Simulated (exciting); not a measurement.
**Electron–core-hole interaction in the F K spectrum of CsCaF3**

How far do the exchange and direct terms reshape the F K edge of CsCaF3?

Calculated with exciting sodium; X-ray absorption, core-level Bethe-Salpeter equation, exchange and statically screened direct term, Tamm-Dancoff, all-electron LAPW+lo LDA.

### 1. The structure

The structure is cubic, space group Pm-3m (No. 221). Conventional cell: a = 4.521 Å, b = 4.521 Å, c = 4.521 Å, α = 90.00°, β = 90.00°, γ = 90.00°. Cs has 12 F at 3.20 Å nearest. Ca has 6 F at 2.26 Å nearest. F has 2 Ca at 2.26 Å and 4 Cs at 3.20 Å nearest. Farther neighbours and most contacts between anions are not listed.

Structure file:

```
Cs Ca F
1.0
     4.52053    0.00000    0.00000
     0.00000    4.52053    0.00000
     0.00000    0.00000    4.52053
Cs Ca F
1 1 3
Direct
  0.00000 0.00000 0.00000
  0.50000 0.50000 0.50000
  0.50000 0.50000 0.00000
  0.50000 0.00000 0.50000
  0.00000 0.50000 0.50000
```

Differences between curves are given as r.m.s. difference over r.m.s. height.

### 2. Ground state

The species files are the program's own, with muffin-tin radii set in the input.

Input file input.xml:

```
<input>
  <title>CsCaF3</title>
  <structure speciespath="." autormt="false" epslat="1.0e-5">
    <crystal>
      <basevect>8.5425655830 0.0000000000 0.0000000000</basevect>
      <basevect>0.0000000000 8.5425655830 0.0000000000</basevect>
      <basevect>0.0000000000 0.0000000000 8.5425655830</basevect>
    </crystal>
    <species speciesfile="Cs.xml" rmt="2.464">
      <atom coord="0.0000000000 0.0000000000 0.0000000000"/>
    </species>
    <species speciesfile="Ca.xml" rmt="2.464">
      <atom coord="0.5000000000 0.5000000000 0.5000000000"/>
    </species>
    <species speciesfile="F.xml" rmt="1.679">
      <atom coord="0.5000000000 0.5000000000 0.0000000000"/>
      <atom coord="0.5000000000 0.0000000000 0.5000000000"/>
      <atom coord="0.0000000000 0.5000000000 0.5000000000"/>
    </species>
  </structure>
  <groundstate do="fromscratch" xctype="LDA_PW" ngridk="3 3 3" rgkmax="7" gmaxvr="14" nempty="8" swidth="0.001" maxscl="100" epsengy="1e-5"/>
</input>
```

On the command line:

```
> OMP_NUM_THREADS=1 mpirun -n 4 exciting
```

Numbers of over 12 decimals in the logs are rounded to 6 here.

What it wrote:

```text
EXCITING SODIUM started
********************************************************************************
* Ground-state run starting from atomic densities                              *
********************************************************************************
+ Starting initialization                                                      +
[... lattice and species ...]
 Spin treatment                             :    spin-unpolarised
 Number of Bravais lattice symmetries       :      48
[...]
+ Self-consistent loop stopped                                                 +
 STATE.OUT is written
********************************************************************************
* Groundstate module stopped                                                   *
********************************************************************************
 Total time spent (seconds)                 :        39.09
- CAUTION! Warnings have been written in file WARNING.OUT !                    -
| EXCITING SODIUM stopped                                                      =
[key lines of the parts left out:]
Total energy                               :     -8761.45223752
Fermi energy                               :         0.12113396
```

Run time: 40 s. Hardware: 4 MPI ranks of Arm Neoverse V2, shared host.

The warnings file holds hints only, no warning.

The mesh shows a gap of 6.85 eV. Core levels (Dirac, from the valence top):

```csv
atom,level,energy (eV)
F,1s1/2,-646.3
```

### 3. A richer basis for the empty states

Each species file gets more local orbitals, built from u and its energy derivative at 0.15 Ha and u at 0.9 Ha.

input.xml is that of step 2.

Input file SPECIES.xml, added lines:

```
<lo l="L">  <!-- L = 0, 1, 2, and 3 from Cs on -->
  <wf matchingOrder="0" trialEnergy="0.1500" searchE="false"/>
  <wf matchingOrder="1" trialEnergy="0.1500" searchE="false"/>
  <wf matchingOrder="0" trialEnergy="0.9000" searchE="false"/>
</lo>
```

On the command line:

```
> OMP_NUM_THREADS=1 mpirun -n 4 exciting
```

What it wrote:

```text
EXCITING SODIUM started
********************************************************************************
* Ground-state run starting from atomic densities                              *
********************************************************************************
+ Starting initialization                                                      +
[... lattice and species ...]
 Spin treatment                             :    spin-unpolarised
 Number of Bravais lattice symmetries       :      48
[...]
+ Self-consistent loop stopped                                                 +
 STATE.OUT is written
********************************************************************************
* Groundstate module stopped                                                   *
********************************************************************************
 Total time spent (seconds)                 :        38.41
- CAUTION! Warnings have been written in file WARNING.OUT !                    -
| EXCITING SODIUM stopped                                                      =
[key lines of the parts left out:]
Total energy                               :     -8761.45410348
Fermi energy                               :         0.12154264
```

The job ended after 39 s (4 MPI ranks).

Against the first ground state the total energy moves by -10 meV an atom and the gap by -0.01 eV.

### 4. Screening, kernels and BSE for F atom 3

The absorber has 2 Ca at 2.26 Å (linear, site symmetry 4/mmm).

input.xml: that of step 3 with these lines changed.

```diff
@@ -20,3 +20,20 @@
   </structure>
-  <groundstate do="fromscratch" xctype="LDA_PW" ngridk="3 3 3" rgkmax="7" gmaxvr="14" nempty="8" swidth="0.001" maxscl="100" epsengy="1e-5"/>
+  <groundstate do="skip" xctype="LDA_PW" ngridk="3 3 3" rgkmax="7" gmaxvr="14" nempty="8" swidth="0.001" maxscl="100" epsengy="1e-5"/>
+  <xs xstype="BSE" ngridk="3 3 3" ngridq="3 3 3" vkloff="0.097 0.273 0.493" rgkmax="7" nempty="53" gqmax="3" lmaxapwwf="5" lmaxemat="2" broad="0.01654" tevout="true">
+    <energywindow intv="23.558 25.175" points="439"/>
+    <screening screentype="full" nempty="78"/>
+    <BSE xas="true" xasspecies="3" xasatom="1" xasedge="K" bsetype="singlet" nstlxas="1 49"/>
+    <qpointset>
+      <qpoint>0 0 0</qpoint>
+    </qpointset>
+    <plan>
+      <doonly task="xsgeneigvec"/>
+      <doonly task="writepmatxs"/>
+      <doonly task="scrgeneigvec"/>
+      <doonly task="scrwritepmat"/>
+      <doonly task="screen"/>
+      <doonly task="scrcoulint"/>
+      <doonly task="exccoulint"/>
+    </plan>
+  </xs>
 </input>
```

Input file input.xml for the last start (plan only):

```
  <plan>
    <doonly task="bse"/>
  </plan>
```

On the command line:

```
> OMP_NUM_THREADS=1 mpirun -n 4 exciting
> OMP_NUM_THREADS=4 exciting
```

What it wrote:

```text
| EXCITING SODIUM started for task xsgeneigvec ( 301)                          =
One-shot GS runs for BSE calculations
One-shot GS runs for k+qmt/2 grids
Info(xsgeneigvec): Generating eigenvectors for Q-point      1
Info(xsgeneigvec): Generation of eigenvectors finished
| EXCITING SODIUM started for task writepmatxs ( 320)                          =
Info(writepmatxs): Momentum matrix elements finished
| EXCITING SODIUM started for task scrgeneigvec ( 401)                         =
One-shot GS runs for BSE calculations
One-shot GS runs for k+qmt/2 grids
[...]
Info(setup_bse_block): Setting up RR part of hamiltonian
Info(setup_bse_block): Singlet spin state
Info(bse): Diagonalizing RR Hamiltonian (TDA)
Info(bse): Invoking Lapack routine ZHEEVR
      2646 eigen solutions found in the interval:
         i1=       1 i2=    2646
Info(bse): Writing excition energies and oscillator strengths to text file.
Info(makespectrum_dist): Making spectrum using formula for coupling with time reversed AR basis.
Info(makespectrum_dist): Using formalism for vanishing momentum transfer.
Info(writederived): Writing quantities derived from the macroscopic dielectric function.
Info(bselauncher): Spectrum finished for iqmt=  1
Info(bselauncher): All done for BSE type singlet
```

It took 11 min on 4 MPI ranks.

Wall time by task: xsgeneigvec 12 s, writepmatxs 5.5 s, scrgeneigvec 10 s, scrwritepmat 4.6 s, screen 60 s, scrcoulint 3.7 min, exccoulint 5.3 min, bse 9.9 s.

The F K spectrum of F atom 3 (energy from the Kohn–Sham onset, core level to the lowest empty state found on the meshes used, 653.04 eV; the ground-state mesh sets it, and the shifted mesh has its lowest transition 0.54 eV above it; Im ε scaled to the maximum of the singlet run; cut below the end of the band set):

```csv
E (eV),Im ε
-4.5,0.02
-4.0,0.03
-3.5,0.04
-3.0,0.06
-2.5,0.10
-2.0,0.19
-1.5,0.50
-1.0,1.00
-0.5,0.55
0.0,0.42
0.5,0.35
1.0,0.35
1.5,0.41
2.0,0.34
2.5,0.27
3.0,0.18
3.5,0.14
4.0,0.14
4.5,0.13
5.0,0.16
5.5,0.17
6.0,0.15
6.5,0.14
7.0,0.14
7.5,0.15
8.0,0.19
8.5,0.15
9.0,0.11
9.5,0.09
10.0,0.08
10.5,0.07
11.0,0.08
11.5,0.09
12.0,0.09
12.5,0.11
13.0,0.14
13.5,0.15
14.0,0.15
14.5,0.10
15.0,0.08
15.5,0.08
16.0,0.09
16.5,0.10
17.0,0.14
17.5,0.17
18.0,0.20
18.5,0.21
19.0,0.19
19.5,0.18
20.0,0.17
20.5,0.16
21.0,0.18
21.5,0.19
22.0,0.13
```

Maxima (height): -1.0 eV (1.00), 1.4 eV (0.41), 5.5 eV (0.17), 7.9 eV (0.19), 13.8 eV (0.16), 18.3 eV (0.22) and 21.3 eV (0.19).

The Hamiltonian has 2646 rows. The lowest groups of eigenvalues and the brightest ones, on the scale above (the program counts from the shifted mesh's onset, 0.54 eV higher). Core spinors bring spin-forbidden partners, so dark means forbidden by spin or by symmetry, and the shifted mesh splits states that symmetry would keep together:

```csv
energy (eV),states within 10 meV,relative strength
-1.543,2,0.0010
-1.079,1,dark
-1.057,1,dark
-1.044,1,0.97
-1.022,1,1.00
-0.653,4,6.8e-4
-0.011,2,0.20
0.238,2,0.12
1.412,2,0.11
5.063,2,0.13
18.151,3,0.11
```

### 5. Independent particles

input.xml: that of step 4 with these lines changed.

```diff
@@ -24,3 +24,3 @@
     <screening screentype="full" nempty="78"/>
-    <BSE xas="true" xasspecies="3" xasatom="1" xasedge="K" bsetype="singlet" nstlxas="1 49"/>
+    <BSE xas="true" xasspecies="3" xasatom="1" xasedge="K" bsetype="IP" nstlxas="1 49"/>
     <qpointset>
@@ -29,9 +29,3 @@
     <plan>
-      <doonly task="xsgeneigvec"/>
-      <doonly task="writepmatxs"/>
-      <doonly task="scrgeneigvec"/>
-      <doonly task="scrwritepmat"/>
-      <doonly task="screen"/>
-      <doonly task="scrcoulint"/>
-      <doonly task="exccoulint"/>
+      <doonly task="bse"/>
     </plan>
```

On the command line:

```
> OMP_NUM_THREADS=4 exciting
```

What it wrote:

```text
| EXCITING SODIUM started for task bse ( 445)                                  =
Info(bselauncher): Init time:    1.034183
Info(bselauncher): Setting up and diagonalizing BSE Hamiltonian.
Info(bselauncher): Using momentum transfer vectors from list :   1 to  1
Info(bselauncher): Distributing qmt-points over   1 processes.
Info(bselauncher): BSE type: IP
Info(bselauncher): Momentum transfer list index: iqmt=  1
Info(bselauncher): Momentum transfer: vqmtl=   0.000   0.000   0.000
Info(bse): Inspecting occupations...
Info(setranges_modxs): Number of non-reduced k-points:       27
[...]
highest unoccupied state:  74
  Opening gap with a scissor of:      0.000/H      0.000/eV
Info(select_transitions): Number of participating transitions:    2646
Info(bse): Selecting transitions...
Info(bse):bsegap (eV):   653.584945
Info(bse): IP requested, nothing much to do
Info(bse): Writing excition energies and oscillator strengths to text file.
Info(makespectrum_dist): Making spectrum using formula for coupling with time reversed AR basis.
Info(makespectrum_dist): Using formalism for vanishing momentum transfer.
Info(writederived): Writing quantities derived from the macroscopic dielectric function.
Info(bselauncher): Spectrum finished for iqmt=  1
Info(bselauncher): All done for BSE type IP
```

It took 3 s on 4 threads.

Maxima (height): 2.2 eV (0.41), 4.4 eV (0.33), 5.4 eV (0.32), 10.2 eV (0.25) and 21.3 eV (0.26); 4 lower ones aren't listed. The spectrum differs from the singlet run by 82 % r.m.s. Moving the earlier curve by +3.3 eV leaves 43 %. The highest maximum lies at 2.2 eV (0.41), against -1.0 eV (1.00).

### 6. Exchange alone

input.xml: that of step 5 with these lines changed.

```diff
@@ -24,3 +24,3 @@
     <screening screentype="full" nempty="78"/>
-    <BSE xas="true" xasspecies="3" xasatom="1" xasedge="K" bsetype="IP" nstlxas="1 49"/>
+    <BSE xas="true" xasspecies="3" xasatom="1" xasedge="K" bsetype="RPA" nstlxas="1 49"/>
     <qpointset>
```

On the command line:

```
> OMP_NUM_THREADS=4 exciting
```

What it wrote:

```text
| EXCITING SODIUM started for task bse ( 445)                                  =
Info(bselauncher): Init time:    1.030074
Info(bselauncher): Setting up and diagonalizing BSE Hamiltonian.
Info(bselauncher): Using momentum transfer vectors from list :   1 to  1
Info(bselauncher): Distributing qmt-points over   1 processes.
Info(bselauncher): BSE type: RPA
Info(bselauncher): Momentum transfer list index: iqmt=  1
Info(bselauncher): Momentum transfer: vqmtl=   0.000   0.000   0.000
Info(bse): Inspecting occupations...
Info(setranges_modxs): Number of non-reduced k-points:       27
[...]
Info(setup_bse_block): Setting up RR part of hamiltonian
Info(setup_bse_block): Using RPA approximation
Info(bse): Diagonalizing RR Hamiltonian (TDA)
Info(bse): Invoking Lapack routine ZHEEVR
      2646 eigen solutions found in the interval:
         i1=       1 i2=    2646
Info(bse): Writing excition energies and oscillator strengths to text file.
Info(makespectrum_dist): Making spectrum using formula for coupling with time reversed AR basis.
Info(makespectrum_dist): Using formalism for vanishing momentum transfer.
Info(writederived): Writing quantities derived from the macroscopic dielectric function.
Info(bselauncher): Spectrum finished for iqmt=  1
Info(bselauncher): All done for BSE type RPA
```

Wall time 10 s (4 threads).

Maxima (height): 2.3 eV (0.40), 4.4 eV (0.33), 5.4 eV (0.32), 10.3 eV (0.25) and 21.3 eV (0.26); 4 lower ones aren't listed. The spectrum differs from the independent-particle run by 1 % r.m.s.

### 7. Broadening

Changed against the first singlet run: half width (eV) from 0.45 to 1.35.

input.xml: that of step 6 with these lines changed.

```diff
@@ -21,6 +21,6 @@
   <groundstate do="skip" xctype="LDA_PW" ngridk="3 3 3" rgkmax="7" gmaxvr="14" nempty="8" swidth="0.001" maxscl="100" epsengy="1e-5"/>
-  <xs xstype="BSE" ngridk="3 3 3" ngridq="3 3 3" vkloff="0.097 0.273 0.493" rgkmax="7" nempty="53" gqmax="3" lmaxapwwf="5" lmaxemat="2" broad="0.01654" tevout="true">
+  <xs xstype="BSE" ngridk="3 3 3" ngridq="3 3 3" vkloff="0.097 0.273 0.493" rgkmax="7" nempty="53" gqmax="3" lmaxapwwf="5" lmaxemat="2" broad="0.04961" tevout="true">
     <energywindow intv="23.558 25.175" points="439"/>
     <screening screentype="full" nempty="78"/>
-    <BSE xas="true" xasspecies="3" xasatom="1" xasedge="K" bsetype="RPA" nstlxas="1 49"/>
+    <BSE xas="true" xasspecies="3" xasatom="1" xasedge="K" bsetype="singlet" nstlxas="1 49"/>
     <qpointset>
```

On the command line:

```
> OMP_NUM_THREADS=4 exciting
```

What it wrote:

```text
| EXCITING SODIUM started for task bse ( 445)                                  =
Info(bselauncher): Init time:    1.028868
Info(bselauncher): Setting up and diagonalizing BSE Hamiltonian.
Info(bselauncher): Using momentum transfer vectors from list :   1 to  1
Info(bselauncher): Distributing qmt-points over   1 processes.
Info(bselauncher): BSE type: singlet
Info(bselauncher): Momentum transfer list index: iqmt=  1
Info(bselauncher): Momentum transfer: vqmtl=   0.000   0.000   0.000
Info(bse): Inspecting occupations...
[...]
Info(setup_bse_block): Setting up RR part of hamiltonian
Info(setup_bse_block): Singlet spin state
Info(bse): Diagonalizing RR Hamiltonian (TDA)
Info(bse): Invoking Lapack routine ZHEEVR
      2646 eigen solutions found in the interval:
         i1=       1 i2=    2646
Info(bse): Writing excition energies and oscillator strengths to text file.
Info(makespectrum_dist): Making spectrum using formula for coupling with time reversed AR basis.
Info(makespectrum_dist): Using formalism for vanishing momentum transfer.
Info(writederived): Writing quantities derived from the macroscopic dielectric function.
Info(bselauncher): Spectrum finished for iqmt=  1
Info(bselauncher): All done for BSE type singlet
```

It took 10 s on 4 threads.

Against the singlet run the r.m.s. difference is 36 %. The highest maximum lies at -0.8 eV (0.43), against -1.0 eV (1.00). Only the width of each line changes; the area stays. A table step wider than the lines misses their tops.

```csv
E (eV),first run,this run
-11.0,0.00,0.01
-10.0,0.00,0.01
-9.0,0.01,0.02
-8.0,0.01,0.02
-7.0,0.01,0.03
-6.0,0.01,0.04
-5.0,0.02,0.05
-4.0,0.03,0.08
-3.0,0.06,0.14
-2.0,0.19,0.27
-1.0,1.00,0.42
0.0,0.42,0.38
1.0,0.35,0.33
2.0,0.34,0.28
3.0,0.18,0.21
4.0,0.14,0.17
5.0,0.16,0.16
6.0,0.15,0.15
7.0,0.14,0.15
8.0,0.19,0.14
9.0,0.11,0.12
10.0,0.08,0.10
11.0,0.08,0.10
12.0,0.09,0.11
13.0,0.14,0.12
14.0,0.15,0.12
15.0,0.08,0.11
16.0,0.09,0.11
17.0,0.14,0.13
18.0,0.20,0.16
19.0,0.19,0.16
20.0,0.17,0.16
21.0,0.18,0.15
22.0,0.13,0.13
```

### 8. Local-field cutoff

Changed against the first singlet run: cutoff of the screened term (bohr⁻¹) from 3 to 4.

input.xml: that of step 7 with these lines changed.

```diff
@@ -21,3 +21,3 @@
   <groundstate do="skip" xctype="LDA_PW" ngridk="3 3 3" rgkmax="7" gmaxvr="14" nempty="8" swidth="0.001" maxscl="100" epsengy="1e-5"/>
-  <xs xstype="BSE" ngridk="3 3 3" ngridq="3 3 3" vkloff="0.097 0.273 0.493" rgkmax="7" nempty="53" gqmax="3" lmaxapwwf="5" lmaxemat="2" broad="0.04961" tevout="true">
+  <xs xstype="BSE" ngridk="3 3 3" ngridq="3 3 3" vkloff="0.097 0.273 0.493" rgkmax="7" nempty="53" gqmax="4" lmaxapwwf="5" lmaxemat="2" broad="0.01654" tevout="true">
     <energywindow intv="23.558 25.175" points="439"/>
@@ -29,3 +29,5 @@
     <plan>
-      <doonly task="bse"/>
+      <doonly task="xsgeneigvec"/>
+      <doonly task="screen"/>
+      <doonly task="scrcoulint"/>
     </plan>
```

Input file input.xml for the exchange start (cutoff and plan only):

```
  gqmax="3"
  <plan>
    <doonly task="exccoulint"/>
  </plan>
```

Input file input.xml for the last start (plan only):

```
  <plan>
    <doonly task="bse"/>
  </plan>
```

On the command line:

```
> OMP_NUM_THREADS=1 mpirun -n 4 exciting
> OMP_NUM_THREADS=1 mpirun -n 4 exciting
> OMP_NUM_THREADS=4 exciting
```

What it wrote:

```text
| EXCITING SODIUM started for task xsgeneigvec ( 301)                          =
One-shot GS runs for BSE calculations
One-shot GS runs for k+qmt/2 grids
Info(xsgeneigvec): Generating eigenvectors for Q-point      1
Info(xsgeneigvec): Generation of eigenvectors finished
| EXCITING SODIUM started for task screen ( 430)                               =
Info(screenlauncher): Calculating screening for unshifted q-grid.
Info(screenlauncher): Number of q points:       4
Info(screenlauncher): lowest (partially)  unoccupied state:     26
[...]
Info(setup_bse_block): Setting up RR part of hamiltonian
Info(setup_bse_block): Singlet spin state
Info(bse): Diagonalizing RR Hamiltonian (TDA)
Info(bse): Invoking Lapack routine ZHEEVR
      2646 eigen solutions found in the interval:
         i1=       1 i2=    2646
Info(bse): Writing excition energies and oscillator strengths to text file.
Info(makespectrum_dist): Making spectrum using formula for coupling with time reversed AR basis.
Info(makespectrum_dist): Using formalism for vanishing momentum transfer.
Info(writederived): Writing quantities derived from the macroscopic dielectric function.
Info(bselauncher): Spectrum finished for iqmt=  1
Info(bselauncher): All done for BSE type singlet
```

The job ended after 13 min (4 MPI ranks).

Wall time by task: xsgeneigvec 12 s, screen 1.7 min, scrcoulint 5.9 min, exccoulint 5.3 min, bse 9.8 s.

Against the singlet run the r.m.s. difference is 8 %. The highest maximum lies at -1.1 eV (1.05), against -1.0 eV (1.00). The first bright state moves from -1.04 to -1.12 eV. The kernels miss the short-range part of the Coulomb interaction, its components above their cutoff.

```csv
E (eV),first run,this run
-4.0,0.03,0.03
-3.0,0.06,0.07
-2.0,0.19,0.23
-1.0,1.00,1.01
0.0,0.42,0.44
1.0,0.35,0.36
2.0,0.34,0.32
3.0,0.18,0.17
4.0,0.14,0.14
5.0,0.16,0.16
6.0,0.15,0.15
7.0,0.14,0.14
8.0,0.19,0.19
9.0,0.11,0.11
10.0,0.08,0.08
11.0,0.08,0.08
12.0,0.09,0.09
13.0,0.14,0.15
14.0,0.15,0.15
15.0,0.08,0.07
16.0,0.09,0.09
17.0,0.14,0.14
18.0,0.20,0.21
19.0,0.19,0.18
20.0,0.17,0.16
21.0,0.18,0.17
22.0,0.13,0.11
```

[end of part 1 of 2]

[Banner, clock and machine lines of the logs are left out without a mark of their own.]

[Logs are printed without paths, hosts, clocks, repeated set-up lines and the standing remarks that a program may print on its own settings, such as how far it seeks lower states.]

[Hosts, paths, dates, database ids (printed as entryN), source tags and the programs' standing remarks are cut or masked in the printed files.]
